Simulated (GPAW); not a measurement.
# wurtzite (GaN)₁₋ₓ(InN)ₓ at x = 0.75: the N K absorption edge, part 2 of 3

What does the N K edge look like in wurtzite (GaN)₁₋ₓ(InN)ₓ at x = 0.75?

GPAW 26.7.0; X-ray absorption from dipole matrix elements to empty bands, plane-wave PAW LDA.

So far. Step 3 (The field without a hole): The mesh shows no gap, so the system is treated as a metal and the core electron is put at the Fermi level (neutral cell).

## Step 5: Spectrum with XCH, N atom 2

The holes are 5.6 Å apart. In GPAW the data set carries the hole's charge, so charge=0 means a charged cell and charge=-1 a neutral one. The excited electron is kept in the cell, where it fills the lowest empty states and screens the hole. After the field has converged, empty bands are computed with the density fixed and the dipole matrix elements are summed.

The absorber has 1 Ga at 1.99 Å, 1 In at 2.16 Å and 2 In at 2.17 Å (distorted tetrahedral).

The input, xas.py:

```python
import numpy as np
from ase import Atoms
from ase.parallel import parprint, paropen
from gpaw import GPAW, PW, FermiDirac, Mixer, MixerDif, setup_paths
from gpaw.test import gen
setup_paths.insert(0, '.')
gen('N', name='fch1s', xcname='LDA', corehole=(1, 0, 1), write_xml=True)
from gpaw.mpi import world
world.barrier()

atoms = Atoms('InNInNGaNInNGaNInNInNInN',
    cell=[[6.912, 0, 0],
     [0, 5.985968, 0],
     [0, 0, 5.5735]],
    scaled_positions=[[0.0058093, 0.0010876, 0.000901],
     [0.0148141, 0.3485958, 0.1131892],
     [0.0044156, 0.3377068, 0.500205],
     [0.0019412, 0.9991492, 0.6154272],
     [0.2548561, 0.4999001, 0.9989385],
     [0.2661976, 0.8196836, 0.1102471],
     [0.2555137, 0.8287361, 0.5000872],
     [0.2509674, 0.5005065, 0.6454763],
     [0.4946657, 0.9999125, 0.9986766],
     [0.4833859, 0.3195841, 0.1101076],
     [0.4938781, 0.328717, 0.4998054],
     [0.4986224, 0.0005529, 0.6452844],
     [0.7437702, 0.5010259, 0.0006831],
     [0.7346667, 0.8486566, 0.1129396],
     [0.7451279, 0.8375268, 0.499924],
     [0.7475593, 0.4993049, 0.6153668]],
    pbc=True)
atoms.calc = calc = GPAW(legacy_gpaw=True, mode=PW(500, force_complex_dtype=True), xc='LDA', setups={1: 'fch1s'},
    kpts={'size': (3, 3, 3), 'gamma': True}, occupations=FermiDirac(0.1),
    charge=-1, mixer=Mixer(0.1, 5, 50), maxiter=150,
    convergence={'density': 0.0001, 'eigenstates': 1e-6}, txt='scf.txt')
energy = atoms.get_potential_energy() + calc.get_reference_energy()
ef = calc.get_fermi_level()
out = dict(energy=energy, fermi=ef, forces=atoms.get_forces().tolist())
parprint(f'all-electron energy {energy:.4f} eV, Fermi level {ef:.4f} eV')
ev = np.array([[calc.get_eigenvalues(k, s) for k in range(len(calc.get_ibz_k_points()))] for s in range(calc.get_number_of_spins())])
out['homo'], out['lumo'], out['counts'] = ev[ev < ef].max(), ev[ev > ef].min(), sorted(set((ev < ef).sum((0, 2)).tolist()))
out['filled'] = (ev[:, 0] < ef).sum(1).tolist()

from ase.units import Ha
from gpaw.xas import dipole_matrix_elements
nb = int(calc.get_number_of_electrons() / 2) + 119
top, nb = nb, nb + 8 + nb // 12
nscf = calc.fixed_density(kpts={'size': (4, 4, 4), 'gamma': True}, nbands=nb,
    convergence={'bands': top, 'eigenstates': 5e-3}, maxiter=60, txt='nscf.txt')
cell = atoms.cell.array
ops = [cell.T @ U.T @ np.linalg.inv(cell.T) for U in nscf.wfs.kd.symmetry.op_scc]
E = np.arange(-6, 30, 0.1)
fwhm = np.interp(E, [4, 25], [0.9, 3.5])
Y, X, zero, highest = 0, 0, 1e9, 1e9
for spin in range(nscf.get_number_of_spins()):
    wfs = nscf.wfs
    mine = wfs.bd.get_slice()  # this rank's bands
    A = dipole_matrix_elements(wfs.setups[1])
    eps = np.zeros((wfs.kd.nibzkpts, nb))
    d = np.zeros((3, A.shape[1], wfs.kd.nibzkpts, nb), complex)
    for kpt in wfs.kpt_u:
        if kpt.s == spin and 1 in kpt.P_ani:
            eps[kpt.k, mine] = kpt.eps_n * Ha
            d[:, :, kpt.k, mine] = (kpt.weight * wfs.nspins / 2) ** 0.5 * np.inner(A, kpt.P_ani[1])
    world.sum(eps)
    world.sum(d)
    T = np.einsum('amkn,bmkn->abkn', d, d.conj()).real
    T = sum(np.einsum('ai,ijkn,bj->abkn', R, T, R) for R in ops) / len(ops)
    empty = eps > ef
    zero, highest = min(zero, eps[empty].min()), min(highest, eps[:, top - 1].min())
    lines = [(eps, T, empty)] if spin == 0 else lines + [(eps, T, empty)]
for eps, T, empty in lines:
    f = np.einsum('aakn->akn', T).reshape(3, -1)
    x = eps.ravel() - zero
    w = np.interp(x, E, fwhm) / 2.35482
    g = np.exp(-0.5 * ((E[:, None] - x) / w) ** 2) / (w * (2 * np.pi) ** 0.5)
    Y = Y + (f * empty.ravel()) @ g.T
    X = X + (f * ~empty.ravel()) @ g.T
out.update(E=E.round(2).tolist(), xas=Y.tolist(), xes=X.tolist(), zero=zero, valid=highest - zero, nk=len(eps), nb=nb)
for i in range(0, len(E), 10):
    parprint(f'{E[i]:7.2f}', *(f'{v:10.3e}' for v in Y[:, i]))
import json
with paropen('out.json', 'w') as f:
    json.dump(out, f)
```

On the command line:

```
> OMP_NUM_THREADS=1 mpirun -n 4 gpaw python xas.py
```

Numbers of over 12 decimals in the logs are rounded to 6 here.

The log of the run:

```text
Input parameters:
  charge: -1
  convergence: {density: 0.0001,
                eigenstates: 1e-06}
  kpts: {gamma: True,
         size: (3, 3, 3)}
  maxiter: 150
  mixer: {backend: pulay,
          beta: 0.1,
          method: separate,
          nmaxold: 5,
          weight: 50}
  mode: {ecut: 500.0,
         force_complex_dtype: True,
         name: pw}
  occupations: {fixmagmom: False,
                name: fermi-dirac,
                width: 0.1}
  setups: {1: fch1s}

Initialize ...

[... PAW data sets ...]

Reference energy: -1075972.110036  # eV

Spin-paired calculation

[... convergence settings ...]
Symmetries present (total): 1
  [... symmetry matrices ...]

27 k-points: 3 x 3 x 3 Monkhorst-Pack grid
14 k-points in the irreducible part of the Brillouin zone
       k-points in crystal coordinates                weights
   0:     0.00000000    0.00000000    0.00000000          1/27
   1:     0.00000000    0.00000000    0.33333333          2/27
   2:     0.00000000    0.33333333   -0.33333333          2/27
   3:     0.00000000    0.33333333    0.00000000          2/27
   4:     0.00000000    0.33333333    0.33333333          2/27
   5:     0.33333333   -0.33333333   -0.33333333          2/27
   6:     0.33333333   -0.33333333    0.00000000          2/27
   7:     0.33333333   -0.33333333    0.33333333          2/27
   8:     0.33333333    0.00000000   -0.33333333          2/27
   9:     0.33333333    0.00000000    0.00000000          2/27
          ...
  13:     0.33333333    0.33333333    0.33333333          2/27

Wave functions: Plane wave expansion
  Cutoff energy: 500.000 eV
  Number of coefficients (min, max): 5831, 5872
  Pulay-stress correction: 0.000000 eV/Ang^3 (de/decut=0.000000)
  Using FFTW library
  Wavefunction extrapolation:
    Improved wavefunction reuse through dual PAW basis

Occupation numbers: Fermi-Dirac:
  width: 0.1000  # eV

Eigensolver
   Davidson(niter=2)

Densities:
  Coarse grid: 36*32*30 grid
  Fine grid: 72*64*60 grid
  Total Charge: 0.000000

Density mixing:
  Method: separate
  Backend: pulay
  Linear mixing parameter: 0.1
  old densities: 5
  Width of damping distribution: 1.1
  Damping of long wavelength oscillations: 50

[... Hamiltonian set-up ...]
Number of atoms: 16
Number of atomic orbitals: 94
Number of bands in calculation: 79
Number of valence electrons: 125
Bands to converge: occupied

... initialized

Initializing position-dependent things.

Density initialized from atomic densities
Creating initial wave functions:
  79 bands from LCAO basis set

     .-------Ga-------.
    /|                |
   / | Ga             |
  /  N                |
 *   | N In      In   |
 |   |          N     |
 |In |   N In         |
 |   .---N-------N----.
 |  /                /
 | N      N     In  /
 |/                /
 In---------------*

Atomic positions and initial magnetic moments

Positions:
   0 In     0.040154    0.006510    0.005022    ( 0.0000,  0.0000,  0.0000)
   1 N      0.102395    2.086683    0.630860    ( 0.0000,  0.0000,  0.0000)
   2 In     0.030521    2.021502    2.787893    ( 0.0000,  0.0000,  0.0000)
   3 N      0.013418    5.980875    3.430083    ( 0.0000,  0.0000,  0.0000)
   4 Ga     1.761565    2.992386    5.567584    ( 0.0000,  0.0000,  0.0000)
   5 N      1.839958    4.906600    0.614462    ( 0.0000,  0.0000,  0.0000)
   6 In     1.766111    4.960788    2.787236    ( 0.0000,  0.0000,  0.0000)
[...]
13 N      5.078016    5.080031    0.629469    ( 0.0000,  0.0000,  0.0000)
  14 In     5.150324    5.013409    2.786326    ( 0.0000,  0.0000,  0.0000)
  15 N      5.167130    2.988823    3.429747    ( 0.0000,  0.0000,  0.0000)

Unit cell:
           periodic     x           y           z      points  spacing
  1. axis:    yes    6.912000    0.000000    0.000000    36     0.1920
  2. axis:    yes    0.000000    5.985968    0.000000    32     0.1871
  3. axis:    yes    0.000000    0.000000    5.573500    30     0.1858

  Lengths:   6.912000   5.985968   5.573500
  Angles:   90.000000  90.000000  90.000000

Effective grid spacing dv^(1/3) = 0.1883

iter:   1  -135.079210
iter:   2  -124.943383   -0.99  -0.88
iter:   3  -114.462854   -0.47  -0.98
iter:   4  -114.348922   -2.02  -1.35
iter:   5  -114.362878   -1.86  -1.38
iter:   6  -113.918980   -1.50  -1.78
iter:   7  -113.764802   -2.45  -1.99
iter:   8  -113.756482   -3.33  -2.47
iter:   9  -113.750496c  -3.95  -2.52
iter:  10  -113.750057c  -4.02  -2.88
iter:  11  -113.749429c  -4.73  -3.06
iter:  12  -113.749336c  -5.65  -3.23
iter:  13  -113.749281c  -5.39  -3.34
iter:  14  -113.749264c  -6.89c -3.87
iter:  15  -113.749249c  -6.43c -3.97
iter:  16  -113.749256c  -7.04c -4.37c

Converged after 16 iterations.

Dipole moment: (-11.645107, 5.539186, -7.234900) |e|*Ang

Energy contributions relative to reference atoms: (reference = -1075972.110036)

Kinetic:       +193.046984
Potential:     -172.985755
External:        +0.000000
XC:            -133.439991
Entropy (-ST):   -0.063201
Local:           -0.338894
SIC:             +0.000000
--------------------------
Free energy:   -113.780856
Extrapolated:  -113.749256

Showing only first 2 kpts
 Kpt  Band  Eigenvalues  Occupancy
  0    60      6.02586    2.00000
  0    61      6.21331    2.00000
  0    62      6.23516    2.00000
  0    63      8.96421    0.00589

  1    60      6.07014    2.00000
  1    61      6.08403    2.00000
  1    62      7.80876    1.99352
[...]
Fermi level: 8.38170

No gap
No difference between direct/indirect transitions

Forces in eV/Ang:
  0 In   -0.12389   -0.89215   -0.25814
  1 N     0.42990    0.19047   -0.13265
  2 In   -0.14904   -0.07914    0.74707
  3 N     0.06516    0.30550   -0.01152
  4 Ga    0.90335    0.43848   -0.31257
  5 N    -0.22643   -0.17401    0.03873
  6 In    0.09537    0.13125    0.03647
[...]
13 N     0.15601    0.06057    0.00760
 14 In   -0.09429    0.10187   -0.00590
 15 N     0.24508   -0.12810   -0.01050
Scalar-relativistic atomic LDA calculation for N (Nitrogen, Z=7)
Core hole in 1s state (1s occupation: 1.0)
300 radial gridpoints.
|------------------------------------------------|
|------------------------------------------------|
[... the atom generator's iteration count ...]

Energy contributions:
-------------------------
Kinetic:      +38.530757
XC:            -4.452581
Potential:    -72.816894
-------------------------
Total:        -38.738717

state      eigenvalue         ekin         rmax
-----------------------------------------------
1s^1.0 :   -16.643762    23.347388        0.145
2s^2.0 :    -1.332146     3.154276        0.915
2p^3.0 :    -0.925852     2.958273        0.782
-----------------------------------------------
(units: Bohr and Hartree)

Generating PAW setup
Kinetic energy of the core from tauc = 23.362075
Cutoffs:
rc(s)=1.140
rc(p)=1.000
rc(d)=1.090
rc(vbar)=1.120
rc(comp)=1.090
rc(nct)=1.140

Kinetic energy of the core states: 23.347388
Charge: 1.0
Core electrons: 1.0
Valence electrons: 5.0
Pseudo-core charge: 0.003881
Shape function alpha=8.417
Pseudo-electron charge 4.904142
state    eigenvalue         norm
--------------------------------
2s(2) :    -1.332146     1.098259
*s    :    -0.332146
2p(3) :    -0.925852     0.901248
*p    :     0.074148
*d    :     0.000000
--------------------------------

Diagonalizing with gridspacing h=0.050

state   all-electron     PAW
-------------------------------
2s:      -1.332146    -1.333594
2p:      -0.925852    -0.929974
*d:                   -0.063788
*f:                   -0.013854
-------------------------------
all-electron energy -1076085.8593 eV, Fermi level 8.3817 eV
[...]
27.00  5.878e-05  6.316e-05  7.792e-05
  28.00  5.627e-05  6.220e-05  7.431e-05
  29.00  5.713e-05  6.431e-05  7.293e-05
```

The job ended after 3.8 min (4 MPI ranks of Arm Neoverse V2, shared host; peak memory 0.64 GiB).

The N K spectrum, N atom 2, excited-electron core hole (neutral cell) (energy from the lowest empty level; intensity scaled to a mean of 1 over the first 20 eV):

| E (eV) | isotropic | ε ∥ x | ε ∥ y | ε ∥ z |
| --- | --- | --- | --- | --- |
| -2.0 | 0.00 | 0.00 | 0.00 | 0.00 |
| -1.5 | 0.00 | 0.00 | 0.00 | 0.00 |
| -1.0 | 0.00 | 0.00 | 0.00 | 0.00 |
| -0.5 | 0.06 | 0.06 | 0.07 | 0.03 |
| 0.0 | 0.39 | 0.44 | 0.45 | 0.27 |
| 0.5 | 1.06 | 1.09 | 1.16 | 0.94 |
| 1.0 | 1.61 | 1.59 | 1.66 | 1.58 |
| 1.5 | 1.69 | 1.52 | 1.94 | 1.60 |
| 2.0 | 1.79 | 1.51 | 1.97 | 1.89 |
| 2.5 | 2.08 | 1.69 | 2.35 | 2.21 |
| 3.0 | 2.65 | 2.64 | 3.10 | 2.20 |
| 3.5 | 2.95 | 3.74 | 2.92 | 2.19 |
| 4.0 | 2.49 | 3.29 | 1.96 | 2.22 |
| 4.5 | 1.75 | 2.02 | 1.27 | 1.96 |
| 5.0 | 1.14 | 1.06 | 0.92 | 1.43 |
| 5.5 | 1.08 | 0.76 | 0.78 | 1.69 |
| 6.0 | 1.17 | 0.77 | 0.85 | 1.88 |
| 6.5 | 0.94 | 0.76 | 0.82 | 1.22 |
| 7.0 | 0.81 | 0.86 | 0.86 | 0.71 |
| 7.5 | 0.88 | 1.06 | 1.02 | 0.56 |
| 8.0 | 0.92 | 1.18 | 1.09 | 0.47 |
| 8.5 | 0.89 | 1.16 | 1.08 | 0.42 |
| 9.0 | 0.81 | 1.02 | 0.99 | 0.42 |
| 9.5 | 0.66 | 0.77 | 0.77 | 0.44 |
| 10.0 | 0.51 | 0.52 | 0.54 | 0.48 |
| 10.5 | 0.42 | 0.36 | 0.39 | 0.52 |
| 11.0 | 0.37 | 0.29 | 0.30 | 0.52 |
| 11.5 | 0.33 | 0.25 | 0.25 | 0.50 |
| 12.0 | 0.32 | 0.24 | 0.23 | 0.51 |
| 12.5 | 0.34 | 0.26 | 0.25 | 0.51 |
| 13.0 | 0.37 | 0.31 | 0.30 | 0.52 |
| 13.5 | 0.42 | 0.38 | 0.35 | 0.53 |
| 14.0 | 0.47 | 0.44 | 0.40 | 0.56 |
| 14.5 | 0.51 | 0.50 | 0.44 | 0.60 |
| 15.0 | 0.57 | 0.56 | 0.49 | 0.65 |
| 15.5 | 0.62 | 0.63 | 0.55 | 0.69 |
| 16.0 | 0.67 | 0.71 | 0.61 | 0.69 |
| 16.5 | 0.71 | 0.79 | 0.68 | 0.66 |
| 17.0 | 0.75 | 0.88 | 0.76 | 0.60 |
| 17.5 | 0.79 | 0.96 | 0.85 | 0.55 |
| 18.0 | 0.84 | 1.05 | 0.96 | 0.52 |
| 18.5 | 0.90 | 1.12 | 1.05 | 0.53 |
| 19.0 | 0.95 | 1.16 | 1.11 | 0.58 |
| 19.5 | 0.99 | 1.15 | 1.14 | 0.67 |
| 20.0 | 1.01 | 1.12 | 1.12 | 0.79 |
| 20.5 | 1.02 | 1.06 | 1.08 | 0.92 |
| 21.0 | 1.01 | 0.98 | 1.01 | 1.02 |
| 21.5 | 0.97 | 0.91 | 0.94 | 1.07 |
| 22.0 | 0.92 | 0.83 | 0.87 | 1.06 |
| 22.5 | 0.85 | 0.76 | 0.79 | 1.00 |
| 23.0 | 0.78 | 0.71 | 0.73 | 0.91 |
| 23.5 | 0.71 | 0.66 | 0.67 | 0.81 |
| 24.0 | 0.66 | 0.62 | 0.63 | 0.73 |
| 24.5 | 0.62 | 0.58 | 0.59 | 0.68 |
| 25.0 | 0.59 | 0.55 | 0.56 | 0.65 |
| 25.5 | 0.57 | 0.52 | 0.54 | 0.64 |
| 26.0 | 0.55 | 0.50 | 0.52 | 0.63 |
| 26.5 | 0.53 | 0.47 | 0.50 | 0.61 |

Main maxima below 24 eV (height): 3.5 eV (2.95), 5.9 eV (1.18), 8.0 eV (0.92) and 20.4 eV (1.02). A K edge sees empty p states on the absorber.

The total-energy difference is 401.45 eV. One term is added: -7.76 eV, since the hole is spin-paired here and a spin-polarised one costs that much less in the free atom (computed apart). The photon energy is then 393.69 eV. The functional leaves an error in such absolute values: in the free atom LDA prices this hole 3.5 eV below PBE (computed apart), and PBE is itself good to a few eV.

## Step 6: Cell without a hole, the energy reference

The absorbing element, whose data set is made anew, changes for the next run, so it gets a reference energy of its own.

The input, scf.py:

```python
import numpy as np
from ase import Atoms
from ase.parallel import parprint, paropen
from gpaw import GPAW, PW, FermiDirac, Mixer, MixerDif, setup_paths
from gpaw.test import gen
setup_paths.insert(0, '.')
gen('Ga', name='nch1s', xcname='LDA', corehole=(1, 0, 0), write_xml=True)
from gpaw.mpi import world
world.barrier()

atoms = Atoms('InNInNGaNInNGaNInNInNInN',
    cell=[[6.912, 0, 0],
     [0, 5.985968, 0],
     [0, 0, 5.5735]],
    scaled_positions=[[0.0058093, 0.0010876, 0.000901],
     [0.0148141, 0.3485958, 0.1131892],
     [0.0044156, 0.3377068, 0.500205],
     [0.0019412, 0.9991492, 0.6154272],
     [0.2548561, 0.4999001, 0.9989385],
     [0.2661976, 0.8196836, 0.1102471],
     [0.2555137, 0.8287361, 0.5000872],
     [0.2509674, 0.5005065, 0.6454763],
     [0.4946657, 0.9999125, 0.9986766],
     [0.4833859, 0.3195841, 0.1101076],
     [0.4938781, 0.328717, 0.4998054],
     [0.4986224, 0.0005529, 0.6452844],
     [0.7437702, 0.5010259, 0.0006831],
     [0.7346667, 0.8486566, 0.1129396],
     [0.7451279, 0.8375268, 0.499924],
     [0.7475593, 0.4993049, 0.6153668]],
    pbc=True)
atoms.calc = calc = GPAW(legacy_gpaw=True, mode=PW(500, force_complex_dtype=True), xc='LDA', setups={4: 'nch1s'},
    kpts={'size': (3, 3, 3), 'gamma': True}, occupations=FermiDirac(0.1),
    charge=0, mixer=Mixer(0.1, 5, 50), maxiter=150,
    convergence={'density': 0.0001, 'eigenstates': 1e-6}, txt='scf.txt')
energy = atoms.get_potential_energy() + calc.get_reference_energy()
ef = calc.get_fermi_level()
out = dict(energy=energy, fermi=ef, forces=atoms.get_forces().tolist())
parprint(f'all-electron energy {energy:.4f} eV, Fermi level {ef:.4f} eV')
ev = np.array([[calc.get_eigenvalues(k, s) for k in range(len(calc.get_ibz_k_points()))] for s in range(calc.get_number_of_spins())])
out['homo'], out['lumo'], out['counts'] = ev[ev < ef].max(), ev[ev > ef].min(), sorted(set((ev < ef).sum((0, 2)).tolist()))
out['filled'] = (ev[:, 0] < ef).sum(1).tolist()
import json
with paropen('out.json', 'w') as f:
    json.dump(out, f)
```

On the command line:

```
> OMP_NUM_THREADS=1 mpirun -n 4 gpaw python scf.py
```

The log of the run:

```text
Input parameters:
  convergence: {density: 0.0001,
                eigenstates: 1e-06}
  kpts: {gamma: True,
         size: (3, 3, 3)}
  maxiter: 150
  mixer: {backend: pulay,
          beta: 0.1,
          method: separate,
          nmaxold: 5,
          weight: 50}
  mode: {ecut: 500.0,
         force_complex_dtype: True,
         name: pw}
  occupations: {fixmagmom: False,
                name: fermi-dirac,
[...]
4s(2) :    -0.336865     1.140380
*s    :     0.663135
4p(1) :    -0.100461     1.012264
*p    :     0.899539
*d    :     0.000000
--------------------------------

Diagonalizing with gridspacing h=0.050

state   all-electron     PAW
-------------------------------
4s:      -0.336865    -0.337024
4p:      -0.100461    -0.100552
*d:                    0.030615
*f:                    0.065359
-------------------------------
all-electron energy -1076487.3129 eV, Fermi level 6.3903 eV
[key lines of the parts left out:]
Converged after 14 iterations.
Dipole moment: (-10.786077, 5.615613, -7.310517) |e|*Ang
Free energy:    -98.474995
Fermi level: 6.39028
```

Elapsed: 46 s, on 4 MPI ranks; peak memory 0.32 GiB; 3 min of CPU time.

Reference energy: -1076487.313 eV with the cores included.

[end of part 2 of 3]

[Banner, clock and machine lines of the logs are left out without a mark of their own.]

[Logs are printed without paths, hosts, clocks, repeated set-up lines and the standing remarks that a program may print on its own settings, such as how far it seeks lower states.]

[Hosts, paths, dates, database ids (printed as entryN), source tags and the programs' standing remarks are cut or masked in the printed files.]

[Lists of maxima count a maximum above −3 eV only where it reaches 4 % of the highest in the window and stands out from its surroundings by 2 % of it (1.5 % where it reaches 55 %); shoulders and weaker maxima are passed over, and of the rest the first, up to two pre-edge ones and the few strongest are named.]
